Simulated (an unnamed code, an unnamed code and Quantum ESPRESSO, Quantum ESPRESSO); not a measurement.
# Computing U for Ni in NiO

Aim: a Hubbard U for Ni in NiO from linear response.

Program: the unnamed code and Quantum ESPRESSO 7.5. Level of theory: functionals named at each step; plane waves, U on orthogonalised atomic orbitals unless named otherwise, collinear spin, no spin–orbit coupling. Results are calculated unless marked as measured.

## Step 1: The structure

It takes space group Fm-3m (No. 225, cubic). The conventional cell has a = 4.172 Å, b = 4.172 Å, c = 4.172 Å, α = 90.00°, β = 90.00°, γ = 90.00°. Nearest to Ni lie 6 O at 2.09 Å. Nearest to O lie 6 Ni at 2.09 Å. Farther neighbours and most contacts between anions are not listed.

## Step 2: The reference order

The response depends on the magnetic state, so a state is chosen first, with a typed U.

2 starts were run under PBE with U = 5.7 eV on Ni d, ortho-atomic projectors, Quantum ESPRESSO with GBRV potentials; the lowest per atom is taken, and its run is shown. Energies are taken at zero occupation width. All starts end antiferromagnetic.

pw.in reads:

```
&control
  calculation = 'scf'
  prefix = 'pw'
  outdir = './tmp/'
  pseudo_dir = './pseudo/'
  verbosity = 'low'
/
&system
  ibrav = 0
  nat = 4
  ntyp = 3
  ecutwfc = 45
  ecutrho = 360
  nbnd = 36
  occupations = 'smearing'
  smearing = 'fd'
  degauss = 0.00367493
  nspin = 2
  starting_magnetization(1) = 0.1111
  starting_magnetization(2) = -0.1111
/
&electrons
  conv_thr = 1.0e-08
  electron_maxstep = 120
  mixing_beta = 0.3
  mixing_mode = 'plain'
/
ATOMIC_SPECIES
  Ni1 58.6934 Ni.upf
  Ni2 58.6934 Ni.upf
  O 15.9990 O.upf
CELL_PARAMETERS angstrom
  0.00000000 2.08590164 2.08590164
  2.08590164 0.00000000 2.08590164
  4.17180328 4.17180328 0.00000000
ATOMIC_POSITIONS crystal
  Ni1 0.00000000 0.00000000 0.00000000
  Ni2 0.00000000 0.00000000 0.50000000
  O 0.50000000 0.50000000 0.25000000
  O 0.50000000 0.50000000 0.75000000
K_POINTS automatic
  10 10 5 0 0 0
HUBBARD {ortho-atomic}
U Ni1-3d 5.7
U Ni2-3d 5.7
```

Command:

```bash
$ OMP_NUM_THREADS=1 mpirun -n 4 pw.x -nk 4 -in pw.in > pw.out
```

The log of the run:

```text
Program PWSCF v.7.5 starts
[...]
unit-cell volume          =     244.9842 (a.u.)^3
     number of atoms/cell      =            4
[...]
number of electrons       =        48.00
     number of Kohn-Sham states=           36
     kinetic-energy cutoff     =      45.0000  Ry
     charge density cutoff     =     360.0000  Ry
     scf convergence threshold =      1.0E-08
[...]
Exchange-correlation= SLA  PW   PBE  PBE
[...]
Hubbard projectors: ortho-atomic
     Hubbard parameters of DFT+U (Dudarev formulation) in eV:
[...]
atomic species   magnetization
[...]
12 Sym. Ops., with inversion, found
[...]
number of k points=    58  Fermi-Dirac smearing, width (Ry)=  0.0037
[...]
Number of occupied Hubbard levels =   16.0000
     Atomic wfc used for Hubbard projectors are orthogonalized
[...]
iteration #  1     ecut=    45.00 Ry     beta= 0.30
[...]
Number of occupied Hubbard levels =    8.3370
     total energy              =    -735.50144294 Ry
     estimated scf accuracy    <      54.06099983 Ry
     total magnetization       =     0.00 Bohr mag/cell
     absolute magnetization    =     5.12 Bohr mag/cell
     iteration #  2     ecut=    45.00 Ry     beta= 0.30
[...]
total energy              =    -747.70638588 Ry
     estimated scf accuracy    <      21.48829339 Ry
     total magnetization       =     0.00 Bohr mag/cell
[...]
occupation matrix ns (before diag.):
[...]
SPIN  2
     eigenvalues:
[...]
eigenvectors (columns):
[...]
occupation matrix ns (before diag.):
[...]
------------------------ ATOM    2 ------------------------
     Tr[ns(  2)] (up, down, total) =   3.27100  4.96692  8.23792
     Atomic magnetic moment for atom   2 =  -1.69592
     SPIN  1
     eigenvalues:
[...]
eigenvectors (columns):
[...]
occupation matrix ns (before diag.):
[...]
SPIN  2
     eigenvalues:
[...]
eigenvectors (columns):
[...]
occupation matrix ns (before diag.):
[...]
0.000  0.000 -0.000  0.993 -0.000
      -0.000  0.000  0.000 -0.000  0.994
     Number of occupied Hubbard levels =   16.4758
     Number of k-points >= 100: set verbosity='high' to print the bands.
     the Fermi energy is    14.3400 ev
!    total energy              =    -750.86108942 Ry
     estimated scf accuracy    <          3.2E-09 Ry
     smearing contrib. (-TS)   =      -0.00000000 Ry
     internal energy E=F+TS    =    -750.86108942 Ry
     The total energy is F=E-TS. E is the sum of the following terms:
     one-electron contribution =    -432.06939364 Ry
     hartree contribution      =     245.44321837 Ry
     xc contribution           =     -85.92294642 Ry
     ewald contribution        =    -478.44661533 Ry
     Hubbard energy            =       0.13464760 Ry
     total magnetization       =    -0.00 Bohr mag/cell
     absolute magnetization    =     3.60 Bohr mag/cell
     convergence has been achieved in  15 iterations
=------------------------------------------------------------------------------=
   JOB DONE.
=------------------------------------------------------------------------------=
```

Wall time 66 s (4 MPI ranks of Intel Xeon Platinum 8259CL at 2.50GHz (Skylake/Cascade Lake), shared host); peak memory 0.49 GiB.

| start | atoms | final state | energy (meV an atom) |
| --- | --- | --- | --- |
| compensated q=(0,0,1/2) +− | 4 | antiferromagnetic | 0.0 |
| compensated q=(0,1/2,1/2) +− | 4 | antiferromagnetic | 60.9 |

Spin moment in the sphere by atom:

```csv
atom,spin moment in the sphere (μB)
Ni1,1.67
Ni2,-1.67
O3,0.00
O4,0.00
```

## Step 3: Reference state for the response (PBE, q = 0 alone, QE, GBRV)

The response needs a tightly converged ground state with the Hubbard machinery on and a vanishing or chosen U.

The potential files are GBRV's for PBE; pw.x takes the functional from them.

Edit pw.in of step 2 so:

```diff
@@ -18,7 +18,7 @@
   nspin = 2
-  starting_magnetization(1) = 0.1111
-  starting_magnetization(2) = -0.1111
+  starting_magnetization(1) = 0.1000
+  starting_magnetization(2) = -0.1000
 /
 &electrons
-  conv_thr = 1.0e-08
+  conv_thr = 1.0e-11
   electron_maxstep = 120
@@ -41,5 +41,5 @@
 K_POINTS automatic
-  10 10 5 0 0 0
+  8 8 4 0 0 0
 HUBBARD {ortho-atomic}
-U Ni1-3d 5.7
-U Ni2-3d 5.7
+U Ni1-3d 1e-08
+U Ni2-3d 1e-08
```

The log of the run:

```text
[banner, memory and clock lines left out]
Program PWSCF v.7.5 starts
[...]
unit-cell volume          =     244.9842 (a.u.)^3
     number of atoms/cell      =            4
[...]
number of electrons       =        48.00
     number of Kohn-Sham states=           36
     kinetic-energy cutoff     =      45.0000  Ry
     charge density cutoff     =     360.0000  Ry
     scf convergence threshold =      1.0E-11
[...]
Exchange-correlation= SLA  PW   PBE  PBE
[...]
Hubbard projectors: ortho-atomic
     Hubbard parameters of DFT+U (Dudarev formulation) in eV:
[...]
atomic species   magnetization
[...]
12 Sym. Ops., with inversion, found
[...]
number of k points=    35  Fermi-Dirac smearing, width (Ry)=  0.0037
[...]
Number of occupied Hubbard levels =   16.0000
     Atomic wfc used for Hubbard projectors are orthogonalized
[...]
iteration #  1     ecut=    45.00 Ry     beta= 0.30
[...]
Number of occupied Hubbard levels =    6.6253
     total energy              =    -731.35825436 Ry
     estimated scf accuracy    <      65.28536199 Ry
     total magnetization       =     0.00 Bohr mag/cell
     absolute magnetization    =     1.98 Bohr mag/cell
     iteration #  2     ecut=    45.00 Ry     beta= 0.30
[...]
total energy              =    -748.83434800 Ry
     estimated scf accuracy    <      25.30341357 Ry
[...]
k =-0.0884-0.2652 0.2652 (  1238 PWs)   bands (ev):
[...]
k =-0.3536 0.3536-0.3536 (  1264 PWs)   bands (ev):
[...]
k =-0.2652 0.4419-0.4419 (  1248 PWs)   bands (ev):
[...]
k =-0.5303 0.1768-0.1768 (  1252 PWs)   bands (ev):
[...]
k = 0.1768 0.0000 0.1768 (  1234 PWs)   bands (ev):
[...]
k = 0.0000-0.3536 0.5303 (  1261 PWs)   bands (ev):
[...]
k = 0.0884-0.2652 0.4419 (  1245 PWs)   bands (ev):
[...]
k =-0.7071 0.3536 0.0000 (  1240 PWs)   bands (ev):
[...]
k =-0.3536 0.5303-0.1768 (  1246 PWs)   bands (ev):
[...]
29.1209  30.3011  33.0147  36.4219
          k =-0.5303 0.3536-0.0000 (  1274 PWs)   bands (ev):
[...]
12.3648  12.5088  12.6125  12.9561  13.1874  13.3653  13.7004  13.7010
    15.2267  15.4592  23.1206  23.2407  23.9514  24.0500  25.1147  25.1664
    29.1318  29.1548  36.3856  36.4867
     the Fermi energy is    14.3189 ev
!    total energy              =    -751.04216125 Ry
     estimated scf accuracy    <          5.2E-12 Ry
     smearing contrib. (-TS)   =      -0.00000387 Ry
     internal energy E=F+TS    =    -751.04215738 Ry
     The total energy is F=E-TS. E is the sum of the following terms:
     one-electron contribution =    -432.83280456 Ry
     hartree contribution      =     246.05068925 Ry
     xc contribution           =     -85.81342673 Ry
     ewald contribution        =    -478.44661533 Ry
     Hubbard energy            =       0.00000000 Ry
     total magnetization       =    -0.00 Bohr mag/cell
     absolute magnetization    =     2.96 Bohr mag/cell
     convergence has been achieved in  17 iterations
```

Run time: 49 s. Hardware: 4 MPI ranks; peak memory 0.45 GiB.

Numbers from this step:

- magnetization: 0 μB
- final state: antiferromagnetic
- largest moment: 1.336 μB

## Step 4: Reference state for the response, fixed occupations (PBE, q = 0 alone, QE, GBRV)

hp.x divides by the density of states at the Fermi energy when occupations are smeared, so a state with whole occupations is run again with fixed ones.

Edit pw.in of step 3 so:

```diff
@@ -14,8 +14,5 @@
   nbnd = 36
-  occupations = 'smearing'
-  smearing = 'fd'
-  degauss = 0.00367493
+  occupations = 'fixed'
+  tot_magnetization = 0
   nspin = 2
-  starting_magnetization(1) = 0.1000
-  starting_magnetization(2) = -0.1000
 /
@@ -26,2 +23,4 @@
   mixing_mode = 'plain'
+  startingpot = 'file'
+  startingwfc = 'file'
 /
```

The log of the run:

```text
[banner, memory and clock lines left out]
Program PWSCF v.7.5 starts
[...]
unit-cell volume          =     244.9842 (a.u.)^3
     number of atoms/cell      =            4
[...]
number of electrons       =        48.00 (up:  24.00, down:  24.00)
     number of Kohn-Sham states=           36
     kinetic-energy cutoff     =      45.0000  Ry
     charge density cutoff     =     360.0000  Ry
     scf convergence threshold =      1.0E-11
[...]
Exchange-correlation= SLA  PW   PBE  PBE
[...]
Hubbard projectors: ortho-atomic
     Hubbard parameters of DFT+U (Dudarev formulation) in eV:
[...]
atomic species   magnetization
[...]
12 Sym. Ops., with inversion, found
[...]
number of k points=    35
[...]
Number of occupied Hubbard levels =   16.7803
     Atomic wfc used for Hubbard projectors are orthogonalized
[...]
iteration #  1     ecut=    45.00 Ry     beta= 0.30
[...]
Number of occupied Hubbard levels =   16.7803
[...]
total energy              =    -751.04216085 Ry
     estimated scf accuracy    <          1.2E-10 Ry
     total magnetization       =     0.00 Bohr mag/cell
     absolute magnetization    =     2.96 Bohr mag/cell
     iteration #  2     ecut=    45.00 Ry     beta= 0.30
[...]
total energy              =    -751.04216085 Ry
     estimated scf accuracy    <          3.3E-10 Ry
     total magnetization       =    -0.00 Bohr mag/cell
[...]
k = 0.1768 0.0000 0.1768 (  1234 PWs)   bands (ev):
[...]
[... cut ...]
[...]
k = 0.0884 0.0884-0.0884 (  1231 PWs)   bands (ev):
[...]
k =-0.1768-0.1768 0.1768 (  1232 PWs)   bands (ev):
[...]
k = 0.1768 0.0000 0.0000 (  1230 PWs)   bands (ev):
[...]
k =-0.0884-0.2652 0.2652 (  1238 PWs)   bands (ev):
[...]
k = 0.1768 0.0000 0.1768 (  1234 PWs)   bands (ev):
[...]
k = 0.0000-0.3536 0.5303 (  1261 PWs)   bands (ev):
[...]
k = 0.0884-0.2652 0.4419 (  1245 PWs)   bands (ev):
[...]
k =-0.7071 0.3536 0.0000 (  1240 PWs)   bands (ev):
[...]
k =-0.3536 0.5303-0.1768 (  1246 PWs)   bands (ev):
[...]
29.1209  30.3011  33.0147  36.4219
          k =-0.5303 0.3536-0.0000 (  1274 PWs)   bands (ev):
[...]
12.3648  12.5088  12.6125  12.9561  13.1874  13.3653  13.7004  13.7010
    15.2267  15.4592  23.1206  23.2407  23.9514  24.0500  25.1147  25.1664
    29.1318  29.1548  36.3856  36.4866
     highest occupied, lowest unoccupied level (ev):    13.8775   14.6583
!    total energy              =    -751.04216085 Ry
     estimated scf accuracy    <          5.5E-12 Ry
     The total energy is the sum of the following terms:
     one-electron contribution =    -432.83277408 Ry
     hartree contribution      =     246.05066068 Ry
     xc contribution           =     -85.81343212 Ry
     ewald contribution        =    -478.44661533 Ry
     Hubbard energy            =       0.00000000 Ry
     total magnetization       =    -0.00 Bohr mag/cell
     absolute magnetization    =     2.96 Bohr mag/cell
     convergence has been achieved in   4 iterations
```

Run time: 15 s. Hardware: 4 MPI ranks; peak memory 0.44 GiB.

Numbers from this step:

```yaml
magnetization: 0 μB
final_state: antiferromagnetic
largest_moment: 1.336 μB
```

## Step 5: PBE, q = 0 alone, QE, GBRV

The cheapest recipe shifts the site in the one cell. hp.x does this by perturbation theory on a saved ground state with a vanishing U.

hp.in reads:

```
&inputhp
  prefix = 'pw'
  outdir = './tmp/'
  nq1 = 1, nq2 = 1, nq3 = 1
  conv_thr_chi = 1.0e-06
  iverbosity = 2
/
```

Command:

```bash
$ OMP_NUM_THREADS=1 mpirun -n 4 hp.x -nk 4 -in hp.in > hp.out
```

The log of the run:

```text
[banner, memory and clock lines left out]
Program HP v.7.5 starts
[...]
Calculation of Hubbard parameters using the HP code based on DFPT
[...]
Exchange-correlation= PBE
[...]
unit-cell volume          =      244.9842 (a.u.)^3
     number of atoms/cell      =             4
[...]
Input Hubbard parameters (in eV):
[...]
The grid of q-points ( 1, 1, 1)  (  1 q-points ) :
[...]
Calculation for q #   1 = (   0.0000000   0.0000000   0.0000000 )
[...]
G cutoff =  283.3728  (  28291 G-vectors)     FFT grid: ( 36, 36, 72)
     G cutoff =  141.6864  (  10017 G-vectors)  smooth grid: ( 24, 24, 48)
[...]
Atomic wfc used for the projector on the Hubbard manifold are orthogonalized
[...]
atom #  1   q point #   1   iter #   1
      chi:   1  -0.2671733050
      chi:   2   0.1226282437
[...]
atom #  1   q point #   1   iter #   2
      chi:   1   0.2838632257   residue:    0.5510365306
      chi:   2  -0.3051737278   residue:    0.4278019715
[...]
atom #  1   q point #   1   iter #   3
      chi:   1  -0.0792049051   residue:    0.3630681308
      chi:   2   0.0311575531   residue:    0.3363312809
[...]
atom #  1   q point #   1   iter #   4
      chi:   1  -0.0855558955   residue:    0.0063509905
      chi:   2   0.0113493997   residue:    0.0198081534
[...]
atom #  1   q point #   1   iter #   5
[...]
atom #  1   q point #   1   iter #   6
[...]
atom #  1   q point #   1   iter #  13
[...]
atom #  1   q point #   1   iter #  14
[...]
chi:   2   0.0071917135   residue:    0.0000011318
[...]
atom #  1   q point #   1   iter #  15
      chi:   1  -0.0819306550   residue:    0.0000002287
      chi:   2   0.0071915729   residue:    0.0000001406
[...]
CONVERGENCE HAS BEEN REACHED
[...]
q #   1 =  0.000000000   0.000000000   0.000000000
     Post-processing calculation of Hubbard parameters ...
[...]
```

Run time: 3 min. Hardware: 4 MPI ranks; peak memory 0.5 GiB.

Site by site:

| site | electrons | χ₀ (1/eV) | χ (1/eV) | U (eV) |
| --- | --- | --- | --- | --- |
| Ni (site 1 of hp.x) | 8.390 | -0.2672 | -0.08193 | 7.56 |
| Ni (site 2 of hp.x) | 8.390 | -0.2672 | -0.08193 | 7.56 |

For Ni the on-site elements alone give 1/χ₀ − 1/χ = 8.46 eV, and the program reports 7.56 eV from the full matrices.

U on Ni is 7.56 eV. All images of the site are shifted together here, so the value is not converged.

The response is measured on a state that is antiferromagnetic, 1.3 μB.

## Step 6: SCF at the computed U (PBE+U (7.56 eV, computed), QE, GBRV)

A last run at the computed value shows what it does to the state.

Edit pw.in of step 4 so:

```diff
@@ -14,8 +14,11 @@
   nbnd = 36
-  occupations = 'fixed'
-  tot_magnetization = 0
+  occupations = 'smearing'
+  smearing = 'fd'
+  degauss = 0.00367493
   nspin = 2
+  starting_magnetization(1) = 0.1000
+  starting_magnetization(2) = -0.1000
 /
 &electrons
-  conv_thr = 1.0e-11
+  conv_thr = 1.0e-08
   electron_maxstep = 120
@@ -23,4 +26,2 @@
   mixing_mode = 'plain'
-  startingpot = 'file'
-  startingwfc = 'file'
 /
@@ -42,3 +43,3 @@
 HUBBARD {ortho-atomic}
-U Ni1-3d 1e-08
-U Ni2-3d 1e-08
+U Ni1-3d 7.56
+U Ni2-3d 7.56
```

Command:

```bash
$ OMP_NUM_THREADS=1 mpirun -n 4 pw.x -nk 4 -in pw.in > pw.out
```

The log of the run:

```text
[banner, memory and clock lines left out]
Program PWSCF v.7.5 starts
[...]
unit-cell volume          =     244.9842 (a.u.)^3
     number of atoms/cell      =            4
[...]
number of electrons       =        48.00
     number of Kohn-Sham states=           36
     kinetic-energy cutoff     =      45.0000  Ry
     charge density cutoff     =     360.0000  Ry
[...]
The total energy is F=E-TS. E is the sum of the following terms:
     one-electron contribution =    -431.82191564 Ry
     hartree contribution      =     245.23645854 Ry
     xc contribution           =     -85.93913445 Ry
     ewald contribution        =    -478.44661533 Ry
     Hubbard energy            =       0.15051103 Ry
     total magnetization       =     0.00 Bohr mag/cell
     absolute magnetization    =     3.69 Bohr mag/cell
     convergence has been achieved in  15 iterations
[key lines of the parts left out:]
!    total energy              =    -750.82069586 Ry
the Fermi energy is    14.6474 ev
```

It took 41 s on 4 MPI ranks; peak memory 0.45 GiB; 2.7 min of CPU time.

Read from the output:

- magnetization: 0 μB
- final state: antiferromagnetic
- largest moment: 1.716 μB

## Step 7: Reference state for the response (PBE, q-mesh 3×3×3, QE, GBRV)

The response needs a tightly converged ground state with the Hubbard machinery on and a vanishing or chosen U.

Edit pw.in of step 6 so:

```diff
@@ -22,3 +22,3 @@
 &electrons
-  conv_thr = 1.0e-08
+  conv_thr = 1.0e-11
   electron_maxstep = 120
@@ -41,5 +41,5 @@
 K_POINTS automatic
-  8 8 4 0 0 0
+  9 9 9 0 0 0
 HUBBARD {ortho-atomic}
-U Ni1-3d 7.56
-U Ni2-3d 7.56
+U Ni1-3d 1e-08
+U Ni2-3d 1e-08
```

The log of the run:

```text
[banner, memory and clock lines left out]
Program PWSCF v.7.5 starts
[...]
unit-cell volume          =     244.9842 (a.u.)^3
     number of atoms/cell      =            4
[...]
number of electrons       =        48.00
     number of Kohn-Sham states=           36
     kinetic-energy cutoff     =      45.0000  Ry
     charge density cutoff     =     360.0000  Ry
[...]
The total energy is F=E-TS. E is the sum of the following terms:
     one-electron contribution =    -432.83464357 Ry
     hartree contribution      =     246.05205642 Ry
     xc contribution           =     -85.81301229 Ry
     ewald contribution        =    -478.44661533 Ry
     Hubbard energy            =       0.00000000 Ry
     total magnetization       =    -0.00 Bohr mag/cell
     absolute magnetization    =     2.95 Bohr mag/cell
     convergence has been achieved in  17 iterations
[key lines of the parts left out:]
!    total energy              =    -751.04221796 Ry
the Fermi energy is    14.3239 ev
```

Wall time 98 s (4 MPI ranks); peak memory 0.54 GiB; 6.5 min of CPU time.

Numbers from this step:

| Property | Result |
| --- | --- |
| magnetization | 0 μB |
| final state | antiferromagnetic |
| largest moment | 1.334 μB |

## Step 8: Reference state for the response, fixed occupations (PBE, q-mesh 3×3×3, QE, GBRV)

hp.x divides by the density of states at the Fermi energy when occupations are smeared, so a state with whole occupations is run again with fixed ones.

Edit pw.in of step 7 so:

```diff
@@ -14,8 +14,5 @@
   nbnd = 36
-  occupations = 'smearing'
-  smearing = 'fd'
-  degauss = 0.00367493
+  occupations = 'fixed'
+  tot_magnetization = 0
   nspin = 2
-  starting_magnetization(1) = 0.1000
-  starting_magnetization(2) = -0.1000
 /
@@ -26,2 +23,4 @@
   mixing_mode = 'plain'
+  startingpot = 'file'
+  startingwfc = 'file'
 /
```

The log of the run:

```text
[banner, memory and clock lines left out]
Program PWSCF v.7.5 starts
[...]
unit-cell volume          =     244.9842 (a.u.)^3
     number of atoms/cell      =            4
[...]
number of electrons       =        48.00 (up:  24.00, down:  24.00)
     number of Kohn-Sham states=           36
     kinetic-energy cutoff     =      45.0000  Ry
     charge density cutoff     =     360.0000  Ry
[...]
estimated scf accuracy    <          1.3E-12 Ry
     The total energy is the sum of the following terms:
     one-electron contribution =    -432.83460260 Ry
     hartree contribution      =     246.05201432 Ry
     xc contribution           =     -85.81301402 Ry
     ewald contribution        =    -478.44661533 Ry
     Hubbard energy            =       0.00000000 Ry
     total magnetization       =    -0.00 Bohr mag/cell
     absolute magnetization    =     2.95 Bohr mag/cell
     convergence has been achieved in   5 iterations
[key lines of the parts left out:]
!    total energy              =    -751.04221764 Ry
```

Wall time 34 s (4 MPI ranks); peak memory 0.53 GiB.

Read from the output:

* magnetization: 0 μB
* final state: antiferromagnetic
* largest moment: 1.334 μB

(Part 1 of 2 ends here.)

[Logs and program files are shortened in this print: banners, set-up blocks, solver, clock and traceback lines can be left out without a mark of their own.]

[Logs are printed without paths, hosts, clocks, repeated set-up lines and the standing remarks that a program may print on its own settings, such as how far it seeks lower states.]

[Hosts, paths, dates, database ids (printed as entryN), source tags and the programs' standing remarks are cut or masked in the printed files.]

[Where a cell is said to come from a database of computed structures, the database is the Materials Project.]
